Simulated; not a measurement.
# Lattice dynamics of TiO2 (model cell, started as CdI2 type), part 3 of 3

Wanted: phonon frequencies of TiO2 (model cell, started as CdI2 type) and what follows from them.

DFT r2SCAN, scalar-relativistic, plane waves, PAW.

So far. Step 4 (Tight relaxation): The largest force component left is 0.35 meV/Å and the pressure is 0.001 GPa, within the tolerances set. The cell now holds 12.15 Å³/atom. Step 5 (Linear response at the zone centre): Before it was imposed, the acoustic sum rule was missed by 0.0014 eV/Å² and the charge sum rule by 0.0019 e. Small misses are needed for a sound result but don't prove that mesh and cutoff are converged. The relaxed cell has a = 2.974, c = 4.760 Å (conventional setting).

The structure was built from a prototype and need not be the compound's stable phase.

**6. The dispersion (continued)**

Interpolated from a 3×3×2 q mesh, rough between the solved points, with the LO-TO term (at Γ the limit along the path; where Γ stands inside the path, tables give the limit on arrival). Phonon branches along the path, in cm⁻¹:

| point | branch 1 | branch 2 | branch 3 | branch 4 | branch 5 | branch 6 | branch 7 | branch 8 | branch 9 |
| --- | --- | --- | --- | --- | --- | --- | --- | --- | --- |
| Γ | 0 | 0 | 0 | 160 | 506 | 506 | 567 | 605 | 751 |
| halfway | 74 | 91 | 266 | 276 | 432 | 473 | 559 | 585 | 729 |
| M | -88 | 125 | 239 | 402 | 429 | 473 | 488 | 612 | 671 |
| halfway | -104 | 230 | 273 | 387 | 408 | 501 | 506 | 584 | 659 |
| K | -124 | 313 | 313 | 331 | 464 | 464 | 545 | 545 | 648 |
| halfway | -41 | 150 | 289 | 313 | 401 | 479 | 556 | 582 | 712 |
| Γ | 0 | 0 | 0 | 160 | 506 | 506 | 567 | 605 | 751 |
| halfway | 14 | 14 | 36 | 162 | 162 | 505 | 505 | 604 | 650 |
| A | 20 | 20 | 51 | 165 | 165 | 505 | 505 | 603 | 651 |
| halfway | 65 | 106 | 268 | 276 | 439 | 472 | 554 | 598 | 679 |
| L | -24 | 134 | 226 | 402 | 432 | 479 | 482 | 596 | 671 |
| halfway | -74 | 234 | 266 | 390 | 404 | 496 | 513 | 574 | 658 |
| H | -112 | 310 | 310 | 341 | 454 | 454 | 551 | 551 | 645 |
| halfway | -7 | 147 | 294 | 314 | 409 | 476 | 559 | 586 | 676 |
| A | 20 | 20 | 51 | 165 | 165 | 505 | 505 | 603 | 651 |
| jump to L | -24 | 134 | 226 | 402 | 432 | 479 | 482 | 596 | 671 |
| halfway | -64 | 130 | 232 | 402 | 430 | 475 | 486 | 604 | 671 |
| M | -88 | 125 | 239 | 402 | 429 | 473 | 488 | 612 | 671 |
| jump to H | -112 | 310 | 310 | 341 | 454 | 454 | 551 | 551 | 645 |
| halfway | -118 | 312 | 312 | 336 | 458 | 458 | 548 | 548 | 646 |
| K | -124 | 313 | 313 | 331 | 464 | 464 | 545 | 545 | 648 |

The phonon branches as a text plot (rows in cm⁻¹):

```
    732 |*****            *****
    696 |     **         *            ****
    660 |       *********      *******    *********** ***********
    623 |       **            *     **              ***    **
    587 |*******  **    ****** *****  *******      *   ****
    550 |    *      *******   *       ***    *********       ****
    514 |**   **  **   *    **********   *  **        ***
    478 | ****  **  *** *****       ****  ***** *******  ****  **
    441 |   ******  * *   **        * *****   ***   *    ******
    405 |       ****   **                 ****   ***     ****
    368 |      *   *     *               *   **
    332 |     *     ******              *      ****          ****
    295 |    *     ****            *   *     ****  *   *     ****
    259 |   * *** **   *  *           * **  **   *  *
    223 |   *    *      *  *              ***     *  *   ****
    186 | **      *      *  *       **                *
    150 |**      *          *********     **       *  ****
    113 |     ***         **          ****          **    ***
     77 |* ***              **     *******            **
     40 |**   *            ***  ******               ****
      4 |                 *   *****                **   *
    -32 |      *                          **             *
    -69 |       *       **                  **   **       **
   -105 |        *******                      ***           *****
         Γ      M    K        Γ   A       L    H       A|L M|H  K
```

Tetrahedra on a 24×24×14 mesh, mean over bins of 10 cm-1. Interpolated from a 3×3×2 q mesh, rough between the solved points. Phonon density of states against wavenumber; read off at these points:

```csv
wavenumber (cm⁻¹),phonon density of states (1/cm⁻¹/cell)
-125,3.5e-4
-105,0.00524
-75,0.00676
-55,0.00562
-25,0.00301
-5,0.00237
15,0.00291
45,0.0118
65,0.0068
85,0.00373
115,0.00796
135,0.00865
165,0.0077
185,0.00678
205,0.00635
235,0.00949
255,0.0125
275,0.0155
285,0.0180
305,0.0121
325,0.0101
355,0.00913
375,0.00772
395,0.0177
405,0.0199
425,0.0167
445,0.00756
465,0.0156
475,0.0323
495,0.0321
515,0.0097
545,0.0175
565,0.0186
585,0.0307
615,0.00371
635,0
655,0.0157
675,0.0206
685,0.0146
705,0.00605
735,0.00244
755,1.0e-5
```

The partial phonon density of states has structure finer than the step of the table below, so its rows give means over 25 cm⁻¹, whole bins alone (the curve runs from -134 to 783 cm⁻¹). Peaks (cm⁻¹: height): O 287.4: 0.0119, 402.7: 0.0165, 483.4: 0.0283, 581.4: 0.0208, 667.9: 0.0164; Ti -81.6: 0.0068, 51.0: 0.00974, 125.9: 0.00746, 166.3: 0.00649, 287.4: 0.00583, 489.2: 0.00559, 581.4: 0.00526.

Phonopy on the run's constants, 21x21x13 mesh, Gaussian sigma 6.5 cm-1. Interpolated from a 3×3×2 q mesh, rough between the solved points. The partial phonon density of states by wavenumber; means over each step; values in 1/cm⁻¹/cell:

```csv
wavenumber (cm⁻¹),O,Ti
-100,6.9e-5,0.00539
-75,2.2e-4,0.00636
-50,3.0e-4,0.00512
-25,2.2e-4,0.00300
0,1.5e-4,0.00138
25,6.9e-4,0.00460
50,0.00133,0.00836
75,0.00120,0.00449
100,0.00156,0.00501
125,0.00141,0.00726
150,0.00113,0.00532
175,0.00271,0.00497
200,0.00269,0.00357
225,0.00421,0.00338
250,0.00787,0.00417
275,0.0102,0.00483
300,0.00984,0.00403
325,0.00786,0.00235
350,0.00804,0.00114
375,0.00824,9.7e-4
400,0.0146,0.00239
425,0.0131,0.00295
450,0.00854,0.00176
475,0.0229,0.00318
500,0.0183,0.00368
525,0.0114,0.00125
550,0.0160,0.00241
575,0.0182,0.00460
600,0.0123,0.00303
625,0.00228,3.5e-4
650,0.00946,8.1e-4
675,0.0144,0.00264
700,0.00572,0.00230
725,0.00222,0.00125
750,5.7e-4,3.6e-4
```

Symmetry leaves 6 wavevectors to solve. The lowest mode among them, the acoustic zeros apart, lies at q = (0.333, 0.333, 0) and is imaginary, 123.5i cm⁻¹, so the energy falls along it.

**7. Isotope substitution, element O, natural mass 15.999 amu**

An isotope changes the mass and not the force constants, so no new electronic calculation is needed; the shifts show which modes move this element.

The same force constants with the mass of O changed from 15.999 to 17.999 u (phonopy, no LO-TO term). Both lists are sorted by frequency; levels can cross, so a row need not hold one and the same mode. Modes under 3 cm⁻¹ are left out. Isotope shifts, by row:

```csv
q,rank,natural mass (cm⁻¹),changed mass (cm⁻¹)
0 0 0,4,159.9,154.5
0 0 0,5,159.9,154.5
0 0 0,6,505.8,476.9
0 0 0,7,505.8,476.9
0 0 0,8,566.8,547.6
0 0 0,9,605.2,570.6
0 0 -0.5,1,19.69,19.25
0 0 -0.5,2,19.69,19.25
0 0 -0.5,3,50.63,49.42
0 0 -0.5,4,164.8,158.9
0 0 -0.5,5,164.8,158.9
0 0 -0.5,6,504.8,475.9
0 0 -0.5,7,504.8,475.9
0 0 -0.5,8,602.6,568.1
0 0 -0.5,9,651,628.9
0 0.3333 0,1,67.56,66.88
0 0.3333 0,2,95.15,95.11
0 0.3333 0,3,278.1,267.5
0 0.3333 0,4,327.6,308.9
0 0.3333 0,5,439.2,421
0 0.3333 0,6,457,431
0 0.3333 0,7,532.3,504.2
0 0.3333 0,8,586.9,557.9
0 0.3333 0,9,706.2,679
0 0.3333 -0.5,1,91.81,90.71
0 0.3333 -0.5,2,95.05,95.02
0 0.3333 -0.5,3,278.4,267.6
0 0.3333 -0.5,4,328.8,310.1
0 0.3333 -0.5,5,442.4,423.9
0 0.3333 -0.5,6,456.7,430.7
0 0.3333 -0.5,7,540.2,514.9
0 0.3333 -0.5,8,577,548.7
0 0.3333 -0.5,9,686,657
```

A mode of this element alone would shift by -5.72 %. The highest zone-centre frequency without the field goes from 605.2 to 570.6 cm⁻¹ (-5.7 %). The product of the frequency ratios over all optical modes at Γ is 0.756; the product rule, (m/m′)^(3k/2) (M′/M)^(3/2) with k = 2 such atoms and M the mass of the cell, gives 0.756.

**8. Another isotope, element Ti, natural mass 47.867 amu**

The same for Ti, from 47.87 to 49.94 u.

A mode of this element alone would shift by -2.10 %. The highest zone-centre frequency without the field goes from 605.2 to 605.2 cm⁻¹ (+0.0 %). The product of the frequency ratios over all optical modes at Γ is 0.975; the product rule, (m/m′)^(3k/2) (M′/M)^(3/2) with k = 1 such atoms and M the mass of the cell, gives 0.975.

**9. Outcome**

* space group after relaxation (within 0.01 Å): P-3m1
* volume per atom: 12.2 Å³
* gap on the k-mesh: 2.97 eV
* highest optical mode at the zone centre (no LO-TO term): 605 cm⁻¹
* top of the zone-centre spectrum with the field: 751 cm⁻¹
* lowest optical zone-centre mode: 160 cm⁻¹
* mean high-frequency dielectric constant: 5.07
* mean static dielectric constant: 93.7
* largest Born charge (third of the trace): 5.27 e
* lowest mode on the q mesh (acoustic modes at Γ apart): -123 cm⁻¹
* highest frequency on the path or at a solved wavevector: 751 cm⁻¹
* imaginary modes on the 3×3×2 q mesh: yes

**Reading.** Modes are clearly imaginary (beyond 10i cm⁻¹) at 2 of the 6 irreducible wavevectors, most at q = (0.333, 0.333, 0) (123.5i cm⁻¹), so this structure is not a minimum of the energy. Without the field, the optical modes at Γ span 160 to 605 cm⁻¹. The highest mode in this list at Γ, 605.2 cm⁻¹, is mostly motion of O (100 % of the kinetic energy). With the macroscopic field of the longitudinal modes the top of the zone-centre spectrum lies at 751 cm⁻¹, against 605 cm⁻¹ without it. Lattice motion raises the mean dielectric constant from 5.073 to 93.73. The strongest infrared line is at 160 cm⁻¹. The q mesh stands for a supercell only 8.9 Å across, so branches between the solved wavevectors are rough. The program warns that the interpolation holds no quadrupole term, so branches close to Γ can be off in this crystal. The starting cell was built on a prototype and not taken from a measurement, so the phase need not exist. These are harmonic frequencies at zero temperature: anharmonic shifts, linewidths and thermal expansion are left out.

Measured cost of this study's runs, whether or not they are used above (r2SCAN, TiO2, cutoff 500 eV), all on 4 threads of Arm Neoverse V2, shared host:

| run | atoms | k-mesh | q-mesh | runs | wall time |
| --- | --- | --- | --- | --- | --- |
| SCF | 3 | 9×9×4 | – | 1 | 1 s |
| cell relaxation | 3 | 9×9×4 | – | 3 | 2.7 to 4.8 s each |
| DFPT phonons | 3 | 9×9×4 | – | 1 | 57 s |
| DFPT phonons | 3 | 9×9×4 | 3×3×2 | 1 | 5.2 min |
| SCF | 9 | 4×6×6 | – | 6 | 4.2 to 7.1 s each |
| cell relaxation | 9 | 4×6×6 | – | 1 | 48 s |

[Logs are printed without paths, hosts, clocks, repeated set-up lines and the standing remarks that a program may print on its own settings, such as how far it seeks lower states.]

[Hosts, paths, dates, database ids (printed as entryN), source tags and the programs' standing remarks are cut or masked in the printed files.]
